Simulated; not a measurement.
Entries from a set of simulations; values are calculated unless marked as measured.

### Ag(100) / 5.5 Å vacuum / Fe(100): current against voltage

The cell holds 29 atoms: 12 Ag and 17 Fe. Cell: a = 2.889 Å, b = 2.889 Å, c = 64.544 Å, α = 90.0°, β = 90.0°, γ = 90.0°. It derives from Ag and Fe. Regions: left lead, 12 atoms (12 Ag); right lead, 17 atoms (17 Fe). Vacuum lies along c.

* method: plane-wave DFT, PBE, PAW files, collinear spin; density and current solved under bias between two reservoirs (Landauer), atoms on ideal sites; PAW set soft_1 (and 1 further level or step)
* program: unnamed code
* settings of one run: cutoff 420 eV, 7×7×1 k-mesh, Fermi-Dirac occupations, smearing width 0.1 eV, left face Ag(100), right face Fe(100), gap width 5.5 A, plane to plane, PAW set soft 1, starting moments on Fe, summing to 51 μB
* cost: 1 run, 75 min in all on 4 threads of Arm Neoverse V1, shared host (the runs of this entry)
* notes: The run is spin-polarised, with a total moment of 40.29 μB a cell (absolute 42.30). The program’s warnings: xc potential rough in thin density. One magnetic start was tried, and the two spins conduct in parallel without mixing.
* conductance at 0 V: 3.0e13 S/m²
* current density at -1.6 V: -3.71e13 A/m²
* current density at -0.8 V: -1.95e13 A/m²
* current density at 0.8 V: 3.17e13 A/m²
* current density at 1.6 V: 6.17e13 A/m²
* voltage drop at 1.6 V: 1.56 V

The junction passes 6.2e13 A/m² at 1.6 V and has a conductance of 3.0e13 S/m² at 0 V. With 0.032 G0 per surface cell the junction is in the tunnelling regime.

[Hosts, paths, dates, database ids (printed as entryN), source tags and the programs' standing remarks are cut or masked in the printed files.]
